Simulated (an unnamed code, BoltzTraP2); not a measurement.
# Carriers in KYSe2 (invented, CuAu-ordered zincblende type)

How do electrons and holes move in KYSe2 (invented, CuAu-ordered zincblende type)? Find the band edges, their curvature and the transport coefficients against doping.

Main program and level: unnamed code; DFT LDA, scalar-relativistic, plane waves, PAW.

## Step 1: The structure

It takes space group P-4m2 (No. 115, tetragonal). The conventional cell has a = 5.087 Å, b = 5.087 Å, c = 7.194 Å, α = 90.00°, β = 90.00°, γ = 90.00°. K has 4 Se at 3.11 Å nearest. Nearest to Y lie 4 Se at 3.11 Å. Se has 2 K at 3.11 Å and 2 Y at 3.11 Å nearest. Farther neighbours and most contacts between anions are not listed.

## Step 2: A first look on a coarse mesh

A coarse mesh with broad smearing shows cheaply whether there is a gap and how far the cell is from rest. The later settings follow from it.

input.yaml reads:

```yaml
crystal:
  lattice:
    - [5.08677, 0.0, 0.0]
    - [0.0, 5.08677, 0.0]
    - [0.0, 0.0, 7.19378]
  atoms:
    - { symbol: K, position: [0.0, 0.0, 0.0] }
    - { symbol: "Y", position: [0.5, 0.5, 0.5] }
    - { symbol: Se, position: [0.0, 0.5, 0.25] }
    - { symbol: Se, position: [0.5, 0.0, 0.75] }
kpoints:
  mp_grid: { grid: [4, 4, 4] }
hamiltonian:
  xc: lda
scf:
  occupations: { method: gaussian, width: 0.1 }
output:
  forces: true
  stress: true
  eigenvalues: true
```

The run is started by

```
$ dft run input.yaml --threads 2 --pin off --max-ram 5120MiB --backend cpu --events-out ev --progress --plain --runs-dir out
```

Numbers of over 12 decimals in the logs are rounded to 6 here.

The program printed:

```text
Engine: dft, aarch64-unknown-linux-gnu
Pseudopotentials: kind: paw
Pseudopotential: K, paw, valence charge 9, recommended cutoff 420 eV (normal), K.paw
Pseudopotential: Y, paw, valence charge 11, recommended cutoff 420 eV (normal), Y.paw
Pseudopotential: Se, paw, valence charge 16, recommended cutoff 420 eV (normal), Se.paw
Functional definition: SPW92
  exchange = slater_x
  correlation = pw_c
Crystal: 4 atoms, lattice volume = 186.141 Å³
Basis set: ecut = 420 eV, 3609 PW (Γ)
Bands: 32, of which v1, the nominal top of the filled ones, is band 26 counted from 1 (25 counted from 0)
Symmetry: 8 space group operations
Space group: P-4m2 (ITA 115), of the structure as read, at distance tolerance 5.7e-5 Å
k-points: 18 of 64 (time reversal used)
Non-local potential: K, projectors of the file, l = 0: 3, l = 1: 2, l = 2: 2
Non-local potential: Y, projectors of the file, l = 0: 3, l = 1: 2, l = 2: 2, l = 3: 1
Non-local potential: Se, projectors of the file, l = 0: 2, l = 1: 2, l = 2: 3, l = 3: 1
PAW form: soft (Blöchl's): semilocal exchange-correlation on the pseudo side does not see the compensation charge
PAW frozen core: K, regenerated for the run's functional, and the local potential with it (the file was generated under x = pbe(κ = 0.804, μ = 0.219515), c = pbe(β = 0.066725))
PAW frozen core: Y, regenerated for the run's functional, and the local potential with it (the file was generated under x = pbe(κ = 0.804, μ = 0.219515), c = pbe(β = 0.066725))
PAW frozen core: Se, regenerated for the run's functional, and the local potential with it (the file was generated under x = pbe(κ = 0.804, μ = 0.219515), c = pbe(β = 0.066725))
PAW one-centre angular grid: K, 110 points (default); XC on 64 Gauss nodes
PAW one-centre angular grid: Y, 590 points (default); XC on 64 Gauss nodes
PAW one-centre angular grid: Se, 590 points (default); XC on 64 Gauss nodes
Initial density: superposition of atomic densities (neutral atoms: chi_scale 0, normalization atom), corrected by the library's trained network
Initial wavefunctions: pseudopotential atomic-orbital guess
Functional: x = slater, c = lda
SCF iter   1: F=—  HF=-16012.231967 eV  |F-HF|=—  |Δ(HF+E_count)|=         —  Δρ=4.42e-3  dr2=1.90e-2  ethr=1.77e-3  ⟨swp⟩=6.0  Hψ=2398  notcnv=0
preconditioner: auto → Resta (q_TF=auto, 2.206 Å⁻¹)  ε∞=3.2  [insulator: Δε(μ)=1.804 eV  Ē_g=8.668 eV  σ=0.100 eV  W_gap=1.00  n_scr=36 (ndim 8)  ℏωp=12.8 eV  f_vac=0.258  D(μ)=0.00/eV (n_scr^D=0)  ε∞_Penn≈3.2]
SCF iter   2: F=—  HF=-16012.227750 eV  |F-HF|=—  |Δ(HF+E_count)|=   4.22e-3  Δρ=2.19e-3  dr2=5.06e-3  ethr=3.66e-5  ⟨swp⟩=2.0  Hψ=745  notcnv=0
SCF iter   3: F=—  HF=-16012.227022 eV  |F-HF|=—  |Δ(HF+E_count)|=   7.28e-4  Δρ=3.66e-4  dr2=4.19e-4  ethr=9.73e-6  ⟨swp⟩=2.1  Hψ=678  notcnv=0
automatic band count: iteration 3 solves 31 bands in place of 32: the levels show a gap, and the empty bands left out lie too high to hold charge; the band table lists the bands solved (type scf.n_extra_bands for more)
SCF iter   4: F=—  HF=-16012.227043 eV  |F-HF|=—  |Δ(HF+E_count)|=   2.10e-5  Δρ=1.55e-4  dr2=1.48e-4  ethr=8.06e-7  ⟨swp⟩=2.8  Hψ=953  notcnv=0
SCF iter   5: F=—  HF=-16012.227036 eV  |F-HF|=—  |Δ(HF+E_count)|=   7.12e-6  Δρ=4.96e-5  dr2=7.56e-6  ethr=2.84e-7  ⟨swp⟩=2.3  Hψ=794  notcnv=0
SCF iter   6: F=—  HF=-16012.227040 eV  |F-HF|=—  |Δ(HF+E_count)|=   4.50e-6  Δρ=1.42e-5  dr2=7.59e-7  ethr=1.45e-8  ⟨swp⟩=2.0  Hψ=1014  notcnv=0
SCF iter   7: F=-16012.227041 eV  HF=-16012.227041 eV  |F-HF|=2.74e-8  |Δ(HF+E_count)|=   4.29e-7  Δρ=3.97e-6  dr2=4.03e-8  ethr=1.92e-10  ⟨swp⟩=4.8  Hψ=2299  notcnv=0
SCF 1 converged in 7 iterations: F = -16012.227041 eV  dr2 = 4.03e-8
  greatest PAW one-centre occupation: 1.000 electrons in one spin orbital (limit 2), on the Se atom at site 3 (counted from 0), in its partial waves of l = 2
SCF converged after 7 iterations
Free energy (F): -16012.227041 eV
Harris-Foulkes:  -16012.227041 eV  (|F-HF|=2.74e-8)
Internal energy: -16012.227041 eV  (E = F + TS)
E sigma→0 (E₀):  -16012.227041 eV
Fermi energy:    2.625924 eV
--- Per-component energies (eV) ---
  E_band       = -1228.434319
  E_kinetic    = 786.817587
  E_local      = -7869.344381  (includes V_loc(G=0)·N_el)
  E_nonlocal   = -1110.129441
  E_hartree    = 3588.417128
  E_xc         = -507.033447
  E_vxc        = -552.792461  (∫ρ·V_xc dr)
  E_paw        = -7120.627426  (= ΣΔE_a)
  E_vpaw       = 340.178950  (= ΣTr[D̂ρ^β])
  E_aug_tail   = -0.001190  (compensation charges beyond the density's cutoff)
  E_ewald      = -3785.347681
  E_core_change = 5.021810  (= ΣΔE_core)
  E_smearing   = -0.000000  (= −TS)
  E_closure    = -0.000000  (closes the sum)
  Σ components = -16012.227041   (vs F -16012.227041, Δ=0.00e0)
--- Forces (eV/Å), atoms counted from 1 ---
  atom   1  K     -0.00000000     0.00000000     0.00000000
  atom   2  Y     -0.00000000     0.00000000     0.00000000
  atom   3  Se    -0.00000000     0.00000000     1.93193896
  atom   4  Se     0.00000000     0.00000000    -1.93193896
  max |Σ_I F_I| component: 1.13e-17 eV/Å
--- Stress (GPa, compression-positive) ---
       -6.317723       0.000000       0.000000
        0.000000      -6.317723       0.000000
       -0.000000       0.000000      -5.688497
  P = ⅓ Tr σ = -6.1080 GPa (-61.080 kbar)
--- Band table (eV; the first three rows and the last of 18) ---
  k-point 0: bands = [... 22 lower, 0.8192, 1.1166, 1.6349, 1.6349, 3.5156, 4.4087, 4.4136, 4.4638, ... 1 higher]
  k-point 1: bands = [... 22 lower, 0.8159, 0.9264, 1.6334, 1.6334, 3.7634, 4.4671, 4.5157, 4.6566, ... 1 higher]
  k-point 2: bands = [... 22 lower, 0.8126, 0.8126, 1.6320, 1.6320, 3.9100, 4.4704, 4.8092, 5.1897, ... 1 higher]
  k-point 17: bands = [... 22 lower, 1.0332, 1.2943, 1.2943, 1.3177, 3.9630, 3.9630, 4.5176, 4.6637, ... 1 higher]
```

It took 7.2 s on 2 threads of Arm Neoverse N1, shared host; peak memory 0.39 GiB.

Reading the cycles: dr2 is the Hartree energy of the density residual (eV), the measure of convergence; HF is the Harris–Foulkes estimate of the energy, which meets the free energy F at convergence.

A gap read on the k-mesh alone can miss the band edges.

This step gave:

- free energy: -16012.2270 eV
- pressure: -6.108 GPa
- energy per atom: -4003.0568 eV
- volume per atom: 46.54 Å³
- VBM k: -0.5, -0.5, 0
- CBM k: 0, 0, 0
- gap on the ground-state mesh: 1.779 eV
- direct gap on the ground-state mesh: 1.881 eV

Force by atom:

| atom | x (eV/Å) | y (eV/Å) | z (eV/Å) | size |
| --- | --- | --- | --- | --- |
| K1 | 0.00 | 0.00 | 0.00 | 0.00 |
| Y2 | 0.00 | 0.00 | 0.00 | 0.00 |
| Se3 | 0.00 | 0.00 | 1.93 | 1.93 |
| Se4 | 0.00 | 0.00 | -1.93 | 1.93 |

The cell starts stretched (-6.1 GPa), and the mesh shows a gap of 1.78 eV.

## Step 3: Rough relaxation

The start is far from rest, so a rough relaxation on the coarse mesh comes first.

Edit input.yaml of step 2 so:

```diff
@@ -20 +20,6 @@
   eigenvalues: true
+relax:
+  adjacent_minimum: "off"
+  f_tol: 0.05
+  max_steps: 80
+  cell: { stress_tol: 0.5 }
```

The program printed:

```text
[...]
Crystal: 4 atoms, lattice volume = 186.141 Å³
Basis set: ecut = 420 eV, 3609 PW (Γ)
Bands: 32, of which v1, the nominal top of the filled ones, is band 26 counted from 1 (25 counted from 0)
Symmetry: 8 space group operations
[...]
k-points: 18 of 64 (time reversal used)
[...]
SCF iter   1: F=—  HF=-16012.231967 eV  |F-HF|=—  |Δ(HF+E_count)|=         —  Δρ=4.42e-3  dr2=1.90e-2  ethr=1.77e-3  ⟨swp⟩=6.0  Hψ=2398  notcnv=0
[...]
SCF iter   7: F=-16012.227041 eV  HF=-16012.227041 eV  |F-HF|=2.69e-8  |Δ(HF+E_count)|=   4.31e-7  Δρ=3.95e-6  dr2=3.99e-8  ethr=1.92e-10  ⟨swp⟩=8.4  Hψ=2481  notcnv=0
SCF 1 converged in 7 iterations: F = -16012.227041 eV  dr2 = 3.99e-8
[...]
relax step   1: F+E_penalty+E_count = -16012.22704069 eV  Δ(F+E_penalty+E_count) = +0.000e0 eV  max|allowed force component| = 1.932e0 eV/Å  Δτ_max = 0.0000 Å  P = -6.108 GPa  Ω = 186.141 Å³  (7 SCF iters, dr2 threshold 1.00e-7 eV, accepted)
Crystal: 4 atoms, lattice volume = 173.425 Å³
Basis set: ecut = 420 eV, 3379 PW (Γ)
[...]
iter 1 solved again at ethr=3.73e-4 eV; its pass at ethr=3.10e-3 eV (dr2=1.94e-1 eV) is discarded
[...]
SCF iter   7: F=-16013.297988 eV  HF=-16013.297988 eV  |F-HF|=2.94e-7  |Δ(HF+E_count)|=   2.94e-6  Δρ=1.17e-5  dr2=2.81e-7  ethr=7.69e-10  ⟨swp⟩=3.6  Hψ=2373  notcnv=0
SCF 2 converged in 7 iterations: F = -16013.297988 eV  dr2 = 2.81e-7
[...]
relax step   2: F+E_penalty+E_count = -16013.29798793 eV  Δ(F+E_penalty+E_count) = -1.071e0 eV  max|allowed force component| = 1.220e0 eV/Å  Δτ_max = 0.1950 Å  P = -5.072 GPa  Ω = 173.425 Å³  energy of the carried Pulay correction = +6.597e-4 eV  (7 SCF iters, dr2 threshold 4.00e-7 eV, accepted)
Crystal: 4 atoms, lattice volume = 155.652 Å³
Basis set: ecut = 420 eV, 2999 PW (Γ)
[...]
SCF iter   7: F=-16014.012266 eV  HF=-16014.012265 eV  |F-HF|=1.93e-7  |Δ(HF+E_count)|=   4.85e-6  Δρ=1.14e-5  dr2=2.11e-7  ethr=7.69e-10  ⟨swp⟩=4.2  Hψ=2920  notcnv=0
SCF 3 converged in 7 iterations: F = -16014.012266 eV  dr2 = 2.11e-7
relax step   3: F+E_penalty+E_count = -16014.01226557 eV  Δ(F+E_penalty+E_count) = -7.143e-1 eV  max|allowed force component| = 7.221e-2 eV/Å  Δτ_max = 0.1949 Å  P = -1.749 GPa  Ω = 155.652 Å³  energy of the carried Pulay correction = +1.664e-3 eV  (7 SCF iters, dr2 threshold 4.00e-7 eV, accepted)
[...]
relax step   4: F+E_penalty+E_count = -16014.08035714 eV  Δ(F+E_penalty+E_count) = -6.809e-2 eV  max|allowed force component| = 3.704e-1 eV/Å  Δτ_max = 0.0172 Å  P = +0.448 GPa  Ω = 147.028 Å³  energy of the carried Pulay correction = +2.191e-3 eV  (6 SCF iters, dr2 threshold 4.00e-7 eV, accepted)
[...]
relax step   5: F+E_penalty+E_count = -16014.11934331 eV  Δ(F+E_penalty+E_count) = -3.899e-2 eV  max|allowed force component| = 1.261e-1 eV/Å  Δτ_max = 0.0563 Å  P = +0.354 GPa  Ω = 145.227 Å³  energy of the carried Pulay correction = +2.304e-3 eV  (6 SCF iters, dr2 threshold 4.00e-7 eV, accepted)
[...]
relax step   6: F+E_penalty+E_count = -16014.14570913 eV  Δ(F+E_penalty+E_count) = -2.637e-2 eV  max|allowed force component| = 2.108e-1 eV/Å  Δτ_max = 0.0692 Å  P = +0.194 GPa  Ω = 142.601 Å³  energy of the carried Pulay correction = +2.472e-3 eV  (6 SCF iters, dr2 threshold 4.00e-7 eV, accepted)
[...]
relax step   7: F+E_penalty+E_count = -16014.15545215 eV  Δ(F+E_penalty+E_count) = -9.743e-3 eV  max|allowed force component| = 7.260e-2 eV/Å  Δτ_max = 0.0231 Å  P = +0.122 GPa  Ω = 143.830 Å³  energy of the carried Pulay correction = +2.393e-3 eV  (5 SCF iters, dr2 threshold 4.00e-7 eV, accepted)
[...]
relax step   8: F+E_penalty+E_count = -16014.15854471 eV  Δ(F+E_penalty+E_count) = -3.093e-3 eV  max|allowed force component| = 6.876e-3 eV/Å  Δτ_max = 0.0099 Å  P = +0.048 GPa  Ω = 144.388 Å³  energy of the carried Pulay correction = +2.357e-3 eV  (5 SCF iters, dr2 threshold 3.29e-7 eV, accepted)
[...]
SCF iter   5: F=-16014.157152 eV  HF=-16014.157152 eV  |F-HF|=7.95e-10  |Δ(HF+E_count)|=   9.15e-9  Δρ=7.03e-7  dr2=8.79e-10  ethr=7.69e-12  ⟨swp⟩=4.4  Hψ=1808  notcnv=0
SCF 9 converged in 5 iterations: F = -16014.157152 eV  dr2 = 8.79e-10
relax step   9: F+E_penalty+E_count = -16014.15715174 eV  Δ(F+E_penalty+E_count) = +1.393e-3 eV  max|allowed force component| = 6.509e-3 eV/Å  Δτ_max = 0.0000 Å  P = +0.043 GPa  Ω = 144.388 Å³  stress off target by 6.35e-2 GPa  SCF on the basis re-selected at this cell (its energy is not comparable with the rows above)  (5 SCF iters)
basis re-selected at this cell: Δ(F+E_penalty+E_count) = +1.393e-3 eV, ΔP = -0.005 GPa vs the last step (what re-selecting the basis moved, of the pressure what is left beyond the Pulay correction that the steps carried, after the strain that the cell walked since its last selection, with what the two solves' SCF thresholds leave and, on support functions, any second-order correction that the steps lacked; it is no measure of the basis error at this ecutwfc). The dense FFT grid was sized anew with the basis: this SCF ran on 30×30×54 points, the steps before it on 36×36×50, so part of this shift can come from that change (see relax.cell in the input reference). [rest of the remark cut]
SCF converged after 5 iterations
Free energy (F): -16014.157152 eV
[...]
Internal energy: -16014.157152 eV  (E = F + TS)
E sigma→0 (E₀):  -16014.157152 eV
Fermi energy:    4.914898 eV
[...]
--- Forces (eV/Å), atoms counted from 1 ---
  atom   1  K      0.00000000     0.00000000    -0.00000000
  atom   2  Y     -0.00000000     0.00000000    -0.00000000
  atom   3  Se     0.00000000    -0.00000000     0.00650943
  atom   4  Se     0.00000000    -0.00000000    -0.00650943
  max |Σ_I F_I| component: 1.08e-16 eV/Å
--- Stress (GPa, compression-positive) ---
        0.032583       0.000000      -0.000000
        0.000000       0.032583      -0.000000
       -0.000000      -0.000000       0.063547
  P = ⅓ Tr σ = 0.0429 GPa (0.429 kbar)
--- Band table (eV; the first three rows and the last of 18) ---
  k-point 0: bands = [... 22 lower, 2.4499, 2.4499, 3.6460, 3.6460, 6.1810, 7.0020, 7.0662, 7.6351, ... 2 higher]
  k-point 1: bands = [... 22 lower, 2.4593, 2.4593, 3.6275, 3.6275, 6.4125, 7.0135, 7.3046, 7.6372, ... 2 higher]
  k-point 2: bands = [... 22 lower, 2.4690, 2.4690, 3.6089, 3.6089, 6.6216, 7.0900, 7.6393, 7.8665, ... 2 higher]
  k-point 17: bands = [... 22 lower, 2.4661, 2.9536, 3.0533, 3.0533, 6.2590, 6.2590, 7.5508, 7.8514, ... 2 higher]
--- Relaxed structure (8 steps of the walk, 8 accepted, 1 SCFs on fresh bases) ---
  F+E_penalty+E_count = -16014.15715174 eV   max|allowed force component| = 6.509e-3 eV/Å   (the final SCF, on the basis selected at the relaxed cell)
  cell:  # Å, volume = 144.3879 Å³
    - [4.375595, 0, 0]
    - [0, 4.375595, 0.0]
    - [0, 0.0, 7.541480]
  atoms:
    - { symbol: K, position: [0, 0, 1.9291370889594145e-18] }
    - { symbol: Y, position: [0.5, 0.5, 0.500000] }
    - { symbol: Se, position: [0, 0.5, 0.293712] }
    - { symbol: Se, position: [0.5, 0, 0.706288] }
```

The job ended after 77 s (2 threads; peak memory 0.43 GiB).

The steps of the relaxation:

| step | energy less that of the first step (eV) | largest force component (eV/Å) | pressure (GPa) | volume (Å³) |
| --- | --- | --- | --- | --- |
| 1 | 0.0000 | 1.9319 | -6.11 | 186.14 |
| 2 | -1.0709 | 1.2204 | -5.07 | 173.43 |
| 3 | -1.7852 | 0.0722 | -1.75 | 155.65 |
| 4 | -1.8533 | 0.3704 | 0.45 | 147.03 |
| 5 | -1.8923 | 0.1261 | 0.35 | 145.23 |
| 6 | -1.9187 | 0.2108 | 0.19 | 142.60 |
| 7 | -1.9284 | 0.0726 | 0.12 | 143.83 |
| 8 | -1.9315 | 0.0069 | 0.05 | 144.39 |
| 9* | -1.9301 | 0.0065 | 0.04 | 144.39 |

Relaxation steps marked * repeat the geometry before them on a plane-wave basis chosen anew for their cell, so energy and pressure can jump there.

Forces are held to the 8 operations that the run works with; a distortion that breaks them can't arise in this run.

| cell as run | before | after | change |
| --- | --- | --- | --- |
| a (Å) | 5.087 | 4.376 | -14.0 % |
| b (Å) | 5.087 | 4.376 | -14.0 % |
| c (Å) | 7.194 | 7.541 | +4.8 % |
| volume (Å³/atom) | 46.54 | 36.10 | -22.4 % |

The atoms that moved most (Å, as changes of fractional coordinates times the final cell):

| atom | dx | dy | dz | length |
| --- | --- | --- | --- | --- |
| Se3 | 0.000 | 0.000 | 0.330 | 0.330 |
| Se4 | 0.000 | 0.000 | -0.330 | 0.330 |

The relaxed structure:

```xyz
4
Lattice="4.3756 0.0000 0.0000 0.0000 4.3756 0.0000 0.0000 0.0000 7.5415" Properties=species:S:1:pos:R:3 pbc="T T T"
K     0.0000    0.0000    0.0000
Y     2.1878    2.1878    3.7707
Se    0.0000    2.1878    2.2150
Se    2.1878    0.0000    5.3265
```

Numbers from this step:

```
free energy                         : -16014.1572 eV
pressure                            : 0.04290 GPa
energy per atom                     : -4003.5393 eV
volume per atom                     : 36.10 Å³
VBM k                               : 0, 0, 0
gap on the ground-state mesh        : 2.535 eV
direct gap on the ground-state mesh : 2.535 eV
```

The relaxation ends with a largest force component of 0.0065 eV/Å and a pressure of 0.04 GPa.

(Part 1 of 3 ends here.)

[Launcher and loader lines and one remark on files are left out of these logs.]

[Logs are printed without paths, hosts, clocks, repeated set-up lines and the standing remarks that a program may print on its own settings, such as how far it seeks lower states.]

[Hosts, paths, dates, database ids (printed as entryN), source tags and the programs' standing remarks are cut or masked in the printed files.]
